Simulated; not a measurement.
# Simulated STM of Pd(210), part 2 of 3

Wanted: filled- and empty-state images of Pd(210).

Plane-wave DFT, PBEsol, built-in PAW (the session's first sound run).

So far, work function, upper face (eV): step 2 (relaxing the slab) 4.88.

## Step 3: Band densities for the images

This step: plane-wave DFT, PBEsol, built-in PAW; Tersoff-Hamann images.

In the Tersoff-Hamann model the current follows the density of the states between the Fermi level and the bias, at the tip's place. That density is a faint tail, so the mesh is dense, empty bands are added and converged tightly, and narrow windows give the spectrum.

Input file input.yaml:

```yaml
crystal:
  lattice:
    - [3.89, 0.0, 0.0]
    - [-1.945, 4.34915222, 0.0]
    - [0.0, 0.0, 25.6983044325]
  atoms:
    - { symbol: Pd, position: [0.1, 0.2, 0.3307611217] }
    - { symbol: Pd, position: [0.8, 0.6, 0.3646088974] }
    - { symbol: Pd, position: [0.5, 0.0, 0.398456673] }
    - { symbol: Pd, position: [0.2003741502, 0.4010747673, 0.431096243] }
    - { symbol: Pd, position: [0.9021729812, 0.8046924709, 0.4652065256] }
    - { symbol: Pd, position: [0.6035326965, 0.207725975, 0.4989586902] }
    - { symbol: Pd, position: [0.3021074608, 0.6051011944, 0.5319973661] }
    - { symbol: Pd, position: [0.0037501171, 0.008335657, 0.5645079136] }
    - { symbol: Pd, position: [0.7091199866, 0.4195495912, 0.6013122682] }
    - { symbol: Pd, position: [0.4050426007, 0.8112639979, 0.6330102753] }
    - { symbol: Pd, position: [0.1010237587, 0.2032664603, 0.6613780571] }
kpoints:
  mp_grid: { grid: [18, 14, 1] }
hamiltonian:
  xc: pbesol
scf:
  occupations: { method: fermi_dirac, width: 0.05 }
  convergence: { dr2_threshold: 1.0e-09 }
  n_extra_bands: 23
efield:
  axis: 3
  dipole_correction: true
  ramp_position: 0.97
  ramp_width: 0.06
output:
  band_densities:
    - { e_range: [-0.2, 0] }
    - { e_range: [-0.7, 0] }
    - { e_range: [-1.5, 0] }
    - { e_range: [0, 0.2] }
    - { e_range: [0, 0.7] }
    - { e_range: [0, 1.5] }
    - { e_range: [-2.0, -1.8] }
    - { e_range: [-1.8, -1.6] }
    - { e_range: [-1.6, -1.4] }
    - { e_range: [-1.4, -1.2] }
    - { e_range: [-1.2, -1.0] }
    - { e_range: [-1.0, -0.8] }
    - { e_range: [-0.8, -0.6] }
    - { e_range: [-0.6, -0.4] }
    - { e_range: [-0.4, -0.2] }
    - { e_range: [0.2, 0.4] }
    - { e_range: [0.4, 0.6] }
    - { e_range: [0.6, 0.8] }
    - { e_range: [0.8, 1.0] }
    - { e_range: [1.0, 1.2] }
    - { e_range: [1.2, 1.4] }
    - { e_range: [1.4, 1.6] }
    - { e_range: [1.6, 1.8] }
    - { e_range: [1.8, 2.0] }
  band_residual_tolerance: 0.0001
  dos: { projected: true, e_range: [-5, 4] }
  write_potential: true
  write_density: true
  volumetric_format: npy
```

Run with:

```
dft run input.yaml --threads 4 --pin off --max-ram 6144MiB --backend cpu --events-out ev --progress --plain --runs-dir out
```

Numbers of over 12 decimals in the logs are rounded to 6 here.

The program printed:

```text
[...]
Crystal: 11 atoms, lattice volume = 434.769 Å³
Basis set: ecut = 420 eV, 8485 PW (Γ)
Bands: 122, of which v1, the nominal top of the filled ones, is band 99 counted from 1 (98 counted from 0)
Symmetry: 1 space group operations
[...]
k-points: 128 of 252 (time reversal used)
[...]
SCF iter   1: F=—  HF=-75968.895222 eV  |F-HF|=—  |Δ(HF+E_count)|=         —  Δρ=1.31e-2  dr2=3.76e0  ethr=1.77e-3  p=-0.008 e·Å  D=-3.50e-3 V/Å  ΔV_dip=0.09 eV  dr2_dipole=6.56e-2  V_vac-E_F(+/−)=4.60/4.51 eV  ⟨swp⟩=8.4  Hψ=71066  notcnv=0  defer=647
[...]
SCF iter  15: F=-75968.768703 eV  HF=-75968.768703 eV  |F-HF|=2.04e-10  |Δ(HF+E_count)|=  4.51e-10  Δρ=1.38e-7  dr2=1.36e-10  ethr=1.00e-12  p=-0.007 e·Å  D=-2.81e-3 V/Å  ΔV_dip=0.07 eV  dr2_dipole=2.17e-12  V_vac-E_F(+/−)=4.91/4.83 eV  ⟨swp⟩=20.0  Hψ=68855  notcnv=0
SCF 1 converged in 15 iterations: F = -75968.768703 eV  dr2 = 1.36e-10
[...]
WARN: The output density's exchange-correlation potential varies sharply where the density is thin. Do not read a vacuum level from v_tot or v_xc, or from such a field of the output density. On a cell that repeats whose density bears no net charge and no dipole along the vacuum's axis use v_es (v_loc + v_h of the components); under efield.dipole_correction with no amplitude use v_es + v_field, which holds any externa [...]
SCF converged after 15 iterations
Free energy (F): -75968.768703 eV
[...]
Internal energy: -75968.560497 eV  (E = F + TS)
E sigma→0 (E₀):  -75968.664600 eV
Entropy (-TS):   -0.208206 eV (-18.928 meV/atom)
Fermi energy:    4.273798 eV
Dipole field:    D = -0.002808 V/Å  (p = -0.006748 e·Å, saw-weighted, corrected)
Work function:   Φ+ = 4.9055 eV   Φ− = 4.8333 eV
[...]
--- Band table (eV; the first three rows and the last of 128) ---
  k-point 0: bands = [... 95 lower, 4.1538, 4.1730, 4.1784, 4.2712, 4.3930, 4.5425, 4.5879, 4.8695, ... 19 higher]
  k-point 1: bands = [... 95 lower, 4.0903, 4.1391, 4.1461, 4.3412, 4.4060, 4.4890, 4.6095, 4.8955, ... 19 higher]
  k-point 2: bands = [... 95 lower, 4.0032, 4.0689, 4.1077, 4.3549, 4.4012, 4.4884, 4.6089, 4.9735, ... 19 higher]
  k-point 127: bands = [... 95 lower, 4.1119, 4.1357, 4.1954, 4.2074, 4.2766, 4.5049, 4.9998, 5.1308, ... 19 higher]
--- Band densities, each state counted as filled ---
  window                                       electrons  max residual (eV)  cut levels
  e_range: [-0.2, 0]                            6.087302             5.0e-6           0
  e_range: [-0.7, 0]                           18.769841             5.0e-6           0
  e_range: [-1.5, 0]                           36.476190             5.0e-6           0
  e_range: [0, 0.2]                             3.849206             2.4e-5           0
  e_range: [0, 0.7]                             6.023810             4.7e-5           0
  e_range: [0, 1.5]                             8.500000             4.9e-5           0
  e_range: [-2, -1.8]                           4.238095             2.5e-6           0
  e_range: [-1.8, -1.6]                         4.071429             2.5e-6           0
  e_range: [-1.6, -1.4]                         4.666667             2.5e-6           0
  e_range: [-1.4, -1.2]                         4.301587             2.5e-6           0
  e_range: [-1.2, -1]                           4.555556             2.6e-6           0
  e_range: [-1, -0.8]                           4.317460             2.5e-6           0
  e_range: [-0.8, -0.6]                         4.880952             2.5e-6           0
  e_range: [-0.6, -0.4]                         4.968254             2.6e-6           0
  e_range: [-0.4, -0.2]                         4.976190             2.6e-6           0
  e_range: [0.2, 0.4]                           1.277778             2.3e-5           0
  e_range: [0.4, 0.6]                           0.547619             4.4e-5           0
  e_range: [0.6, 0.8]                           0.722222             4.7e-5           0
  e_range: [0.8, 1]                             0.626984             3.6e-5           0
  e_range: [1, 1.2]                             0.571429             4.9e-5           0
  e_range: [1.2, 1.4]                           0.650794             4.5e-5           0
  e_range: [1.4, 1.6]                           0.507937             3.7e-5           0
  e_range: [1.6, 1.8]                           0.619048             2.5e-5           0
  e_range: [1.8, 2]                             0.492063             4.6e-5           0
Warning: the largest footprint on record is within 20.0 MiB over the run's memory maximum of 6.00 GiB, but the memory guard recorded no overrun: it can forgive a reading, as where handing back freed memory lowers it. This warning does not change the exit status.
```

Wall time 5.4 min (4 threads of Arm Neoverse V2, shared host); peak memory 6.2 GiB.

Reading the cycles: dr2 is the Hartree energy of the density residual (eV), the measure of convergence; HF is the Harris–Foulkes estimate of the energy, which meets the free energy F at convergence.

Numbers from this step:

```yaml
energy_at_zero_smearing: -75968.6646 eV
work_function_upper_face: 4.906 eV
work_function_lower_face: 4.833 eV
dipole_along_the_normal: -0.006748 e·Å
decay_constant_at_minus_0p2_v: 1.255 Å⁻¹
decay_constant_at_minus_0p7_v: 1.259 Å⁻¹
decay_constant_at_minus_1p5_v: 1.282 Å⁻¹
decay_constant_at_plus_0p2_v: 1.233 Å⁻¹
decay_constant_at_plus_0p7_v: 1.103 Å⁻¹
decay_constant_at_plus_1p5_v: 1.069 Å⁻¹
step_between_the_vacuum_levels: 0.07217 eV
```

Tip height over the top atom over a1 and a2. Constant current at the density 4.613e-06 e/Å^3, sample bias +0.7 V.

Ten even steps from '0' (4.42 Å) to '9' (4.59 Å):
```
555444433332222233334444555
333222222111111122222333333
111111111000001111111111111
000000000000000000000000000
000000011111100000000000000
011111122221111100000000000
222233333333322211110001111
344455555544433322221122233
566666766665554433333333445
778888888776665544444455566
889999998887766555555666778
999999999887766655566677889
999999998877666666666778899
999998887766655555666778889
888887766655554555556677788
666666555444433444455566666
```
Columns: a1 from 0 to 0.963; rows upwards: a2 from 0 to 0.938.

Tip height over the top atom over a1 and a2. Constant current at the density 3.827e-04 e/Å^3, sample bias +1.5 V.

Values in Å, 12 rows by 16 columns, each cell a mean:
```
3.02 3.01 3.00 2.98 2.96 2.94 2.93 2.92 2.92 2.93 2.95 2.97 2.99 3.00 3.01 3.02
2.92 2.92 2.91 2.90 2.89 2.89 2.88 2.88 2.88 2.89 2.90 2.91 2.92 2.92 2.93 2.93
2.85 2.85 2.85 2.85 2.86 2.86 2.86 2.85 2.85 2.85 2.85 2.84 2.84 2.84 2.84 2.84
2.81 2.83 2.84 2.86 2.87 2.87 2.87 2.86 2.85 2.83 2.81 2.80 2.78 2.78 2.78 2.79
2.85 2.88 2.90 2.92 2.93 2.93 2.92 2.90 2.88 2.85 2.82 2.80 2.78 2.78 2.80 2.82
2.93 2.96 2.98 3.00 3.00 3.00 2.98 2.95 2.92 2.89 2.85 2.83 2.83 2.84 2.86 2.89
3.04 3.07 3.09 3.10 3.09 3.08 3.05 3.02 2.98 2.94 2.91 2.90 2.91 2.93 2.97 3.00
3.12 3.14 3.15 3.15 3.14 3.12 3.09 3.05 3.01 2.98 2.96 2.96 2.98 3.01 3.05 3.08
3.17 3.18 3.19 3.18 3.16 3.14 3.10 3.06 3.03 3.01 3.00 3.01 3.03 3.07 3.11 3.14
3.19 3.19 3.19 3.18 3.15 3.12 3.09 3.05 3.03 3.01 3.02 3.04 3.07 3.11 3.14 3.17
3.17 3.17 3.16 3.14 3.11 3.08 3.05 3.02 3.01 3.00 3.02 3.04 3.07 3.11 3.13 3.15
3.11 3.11 3.10 3.07 3.05 3.02 3.00 2.98 2.97 2.98 3.00 3.02 3.05 3.08 3.10 3.11
```
Columns: a1 from 0 to 0.963; rows upwards: a2 from 0 to 0.938.

Tip height over the top atom over a1 and a2. Constant current at the density 3.032e-05 e/Å^3, sample bias -0.2 V.

Ten even steps from '0' (2.55 Å) to '9' (3.30 Å):
```
666555544333333334455556666
444443333222222333344444444
322222222222222222222333333
111222222222222222111111111
111222233333322211100000000
122333444444333221100000001
334455555555443322100000122
556666777666554432211112334
677788888777655433222234456
888899988887665443333455677
999999999887765544444566788
999999999887665544455677889
999999998877655444556778899
999999887766554445566778899
888888776655444445566777888
777776665544333444556667777
```
Columns: a1 from 0 to 0.963; rows upwards: a2 from 0 to 0.938.

Tip height over the top atom over a1 and a2. Constant current at the density 7.017e-07 e/Å^3, sample bias -0.2 V.

Ten even steps from '_' (4.32 Å) to '@' (4.67 Å):
```
++++++++++======--------------------======++++++++++++
====----------::::::::::::::::::::----------==========
::::::::::::::::::::::::::::::::::::::::::::::::::::::
................::::::::::::..........................
__........::::::::::::::::::::......__________________
....::::------------------::::::....__________________
::----======++++++++======----::::....__________....::
==++++++**************++++====--::::..........::::----
****##################**++++====----::::::::----==++++
##%%%%%%%%%%%%%%%%%%####**++++====--------====++++**##
%%@@@@@@@@@@@@@@%%%%####****++++==========++++**####%%
@@@@@@@@@@@@@@@@%%%%####****++++====++++++****##%%%%@@
@@@@@@@@@@@@@@%%%%####****++++++++++++++****##%%%%@@@@
@@@@@@@@@@%%%%%%####****++++++==++++++****####%%%%%%@@
%%%%%%%%%%######****++++==========++++++****####%%%%%%
########******++++======------========++++******######
```
Columns: a1 from 0 to 0.963; rows upwards: a2 from 0 to 0.938.

Density over a1 and a2. Constant height 4.5 Å over the top atom, sample bias -0.2 V.

Ten even steps from '0' (0.46 × 1e-6 e/Å³) to '9' (1.11 × 1e-6 e/Å³):
```
444333322222112222233334444
222222111111111111222222222
111111111111111111111111111
000001111111111110000000000
000011111111111100000000000
011112222222211110000000000
122233333333222110000000001
334445555444332211100011122
455666666655433221111122234
677888877765543322222233455
889999988766544333233345567
999999988765544333334456778
999999887665443333344566788
899888776554433333445567788
777776655443333333344566677
665555443332222223334455556
```
Columns: a1 from 0 to 0.963; rows upwards: a2 from 0 to 0.938.

Table of local density of states 4 A over the top atom by energy, zero at the Fermi level; values in e/(Å³ eV):

| energy (eV) | mean over the cell | over Pd (atom 11) |
| --- | --- | --- |
| -1.90 | 2.3e-6 | 2.7e-6 |
| -1.70 | 2.5e-6 | 2.7e-6 |
| -1.50 | 5.1e-6 | 5.6e-6 |
| -1.30 | 3.3e-6 | 4.6e-6 |
| -1.10 | 4.9e-6 | 6.0e-6 |
| -0.90 | 1.0e-5 | 1.4e-5 |
| -0.70 | 1.5e-5 | 2.0e-5 |
| -0.50 | 1.3e-5 | 1.8e-5 |
| -0.30 | 1.4e-5 | 1.9e-5 |
| -0.10 | 1.2e-5 | 2.1e-5 |
| 0.10 | 1.2e-5 | 2.1e-5 |
| 0.30 | 7.2e-6 | 1.1e-5 |
| 0.50 | 8.6e-6 | 1.1e-5 |
| 0.70 | 6.9e-5 | 8.6e-5 |
| 0.90 | 4.7e-5 | 5.9e-5 |
| 1.10 | 4.2e-5 | 5.5e-5 |
| 1.30 | 2.5e-5 | 3.2e-5 |
| 1.50 | 3.7e-5 | 4.9e-5 |
| 1.70 | 2.5e-5 | 3.4e-5 |
| 1.90 | 3.6e-5 | 4.8e-5 |

States from -1.5 to 0 eV. Planar mean of the window's density against height over the top atom:

| height over the top atom (Å) | planar mean of the window's density (e/Å³) |
| --- | --- |
| 1.50 | 0.00998 |
| 1.75 | 0.00514 |
| 2.00 | 0.00262 |
| 2.25 | 0.00135 |
| 2.50 | 7.1e-4 |
| 2.75 | 3.7e-4 |
| 3.00 | 1.9e-4 |
| 3.25 | 1.0e-4 |
| 3.50 | 5.4e-5 |
| 3.75 | 2.8e-5 |
| 4.00 | 1.5e-5 |
| 4.25 | 7.9e-6 |
| 4.50 | 4.1e-6 |
| 4.75 | 2.2e-6 |
| 5.00 | 1.2e-6 |
| 5.25 | 6.1e-7 |
| 5.50 | 3.2e-7 |
| 5.75 | 1.7e-7 |
| 6.00 | 9.0e-8 |
| 6.25 | 4.8e-8 |
| 6.50 | 2.6e-8 |
| 6.75 | 1.4e-8 |
| 7.00 | 7.4e-9 |

Projected DOS per atom over height of the atomic layer and energy from the Fermi level. Layers: Pd Pd Pd Pd Pd Pd Pd Pd Pd Pd Pd from below.

Values in states/eV, 22 rows by 11 columns, each cell a mean:
```
0.01 0.01 0.02 0.02 0.02 0.02 0.02 0.02 0.02 0.01 0.01
0.02 0.01 0.02 0.02 0.03 0.02 0.03 0.02 0.02 0.01 0.02
0.02 0.02 0.02 0.02 0.03 0.03 0.03 0.02 0.02 0.02 0.02
0.02 0.02 0.03 0.03 0.03 0.04 0.03 0.03 0.03 0.02 0.02
0.03 0.03 0.03 0.04 0.04 0.05 0.04 0.04 0.03 0.03 0.03
0.04 0.04 0.04 0.04 0.05 0.04 0.05 0.04 0.04 0.04 0.04
0.05 0.05 0.06 0.06 0.06 0.05 0.06 0.06 0.05 0.05 0.05
0.09 0.08 0.07 0.09 0.08 0.07 0.08 0.09 0.06 0.08 0.09
0.16 0.14 0.14 0.12 0.13 0.11 0.14 0.13 0.19 0.20 0.21
1.63 1.76 1.76 1.79 1.82 1.88 1.79 1.75 1.64 1.62 1.59
2.90 2.30 2.18 2.12 1.86 2.14 1.91 2.01 2.14 2.25 2.52
3.38 2.50 1.59 1.76 1.48 1.21 1.50 1.79 1.70 2.30 3.06
3.00 1.86 1.86 1.40 1.61 2.08 1.71 1.52 1.85 2.06 2.72
2.97 1.96 1.79 1.46 1.68 1.41 1.67 1.55 1.86 2.12 2.49
2.67 2.00 1.48 1.55 1.46 1.22 1.48 1.34 1.50 1.89 1.90
2.49 2.41 2.00 1.95 1.97 2.23 1.93 1.86 1.73 2.41 2.43
1.88 2.21 2.22 1.97 2.37 2.54 2.44 1.83 2.08 1.81 2.23
1.19 2.21 1.88 1.70 1.65 1.61 1.65 1.75 2.01 1.93 1.88
0.71 1.83 1.74 1.58 1.38 1.31 1.41 1.60 1.80 2.05 1.23
0.48 1.20 1.93 1.86 1.34 1.33 1.35 1.74 1.79 1.34 0.71
0.45 1.05 2.07 2.50 2.20 1.96 2.02 2.50 2.21 1.26 0.72
0.18 0.53 1.05 1.72 2.30 2.14 2.21 2.01 1.16 0.66 0.34
```
Columns: height of the atomic layer (Å) from 8.5 to 17.0 (not evenly spaced); rows upwards: energy from the Fermi level (eV) from -4.97 to 3.92.

Band density in the ca plane at fractional y = 0.200, with atoms of Pd within 0.2 Å of it.

Ten steps, logarithmic in the rise over the least value, from '0' (0.00 Å⁻³) to '9' (0.42 Å⁻³), each cell a mean:
```
00123577631012321111113432113677532000000000
00012343211211112455421111111233321000000000
00001111013442114788852013331011100000000000
00000000024554215899962124432100000000000000
00000000013553115899962023432000000000000000
00001222112332113577641012221122210000000000
00013455420111221233211221102455421000000000
00124688751023431000013442115788642100000000
00135899962134542000024553126998752100000000
00125789862124542000024553126898752100000000
```
Columns run along c (16.0 Å, from fractional 0.23 to 0.86 of the cell), rows up along a (3.9 Å). Atoms in or near the plane, at fractional coordinates: Pd at (0.33, 0.10), Pd at (0.50, 0.60), Pd at (0.66, 0.10).

Band density in the ca plane at fractional y = 0.200, with atoms of Pd within 0.2 Å of it.

Values in Å⁻³, 6 rows by 16 columns, each cell a mean:
```
0.0 0.1 0.3 0.1 0.0 0.0 0.0 0.0 0.0 0.0 0.1 0.2 0.0 0.0 0.0 0.0
0.0 0.0 0.0 0.0 0.1 0.0 0.4 0.3 0.0 0.0 0.0 0.0 0.0 0.0 0.0 0.0
0.0 0.0 0.0 0.0 0.1 0.0 0.6 0.5 0.0 0.1 0.0 0.0 0.0 0.0 0.0 0.0
0.0 0.0 0.1 0.0 0.0 0.0 0.1 0.1 0.0 0.0 0.0 0.1 0.0 0.0 0.0 0.0
0.0 0.1 0.7 0.2 0.0 0.1 0.0 0.0 0.1 0.0 0.3 0.6 0.0 0.0 0.0 0.0
0.0 0.1 1.1 0.3 0.1 0.1 0.0 0.0 0.1 0.0 0.5 0.8 0.1 0.0 0.0 0.0
```
Columns run along c (16.0 Å, from fractional 0.23 to 0.86 of the cell), rows up along a (3.9 Å). Atoms in or near the plane, at fractional coordinates: Pd at (0.33, 0.10), Pd at (0.50, 0.60), Pd at (0.66, 0.10).

Band density in the ca plane at fractional y = 0.200, with atoms of Pd within 0.2 Å of it.

Values in Å⁻³, 6 rows by 16 columns, each cell a mean:
```
0.0 0.1 0.6 0.2 0.0 0.0 0.1 0.1 0.1 0.0 0.2 0.5 0.0 0.0 0.0 0.0
0.0 0.0 0.0 0.0 0.1 0.0 0.7 0.6 0.0 0.1 0.0 0.0 0.0 0.0 0.0 0.0
0.0 0.0 0.0 0.1 0.2 0.1 1.0 1.0 0.0 0.1 0.0 0.0 0.0 0.0 0.0 0.0
0.0 0.0 0.2 0.1 0.1 0.0 0.3 0.3 0.0 0.0 0.1 0.1 0.0 0.0 0.0 0.0
0.0 0.2 1.5 0.4 0.1 0.1 0.0 0.0 0.1 0.1 0.7 1.1 0.1 0.0 0.0 0.0
0.0 0.3 2.2 0.7 0.1 0.2 0.0 0.0 0.2 0.1 1.1 1.7 0.1 0.0 0.0 0.0
```
Columns run along c (16.0 Å, from fractional 0.23 to 0.86 of the cell), rows up along a (3.9 Å). Atoms in or near the plane, at fractional coordinates: Pd at (0.33, 0.10), Pd at (0.50, 0.60), Pd at (0.66, 0.10).

By hand: a state at energy E under a flat barrier decays with κ = 0.512 √(barrier in eV) Å⁻¹. For the window at +0.2 V the mean barrier is 4.91 − (+0.10) = 4.81 eV, so κ = 1.12 Å⁻¹ for states at the zone centre; the fit gives 1.23 Å⁻¹. It is larger, as for states with momentum along the surface, which decay faster.

Over the biases and setpoints the corrugation runs from 0.17 to 0.76 Å.

(Part 2 of 3 ends here.)

[Logs are printed without paths, hosts, clocks, repeated set-up lines and the standing remarks that a program may print on its own settings, such as how far it seeks lower states.]

[Hosts, paths, dates, database ids (printed as entryN), source tags and the programs' standing remarks are cut or masked in the printed files.]
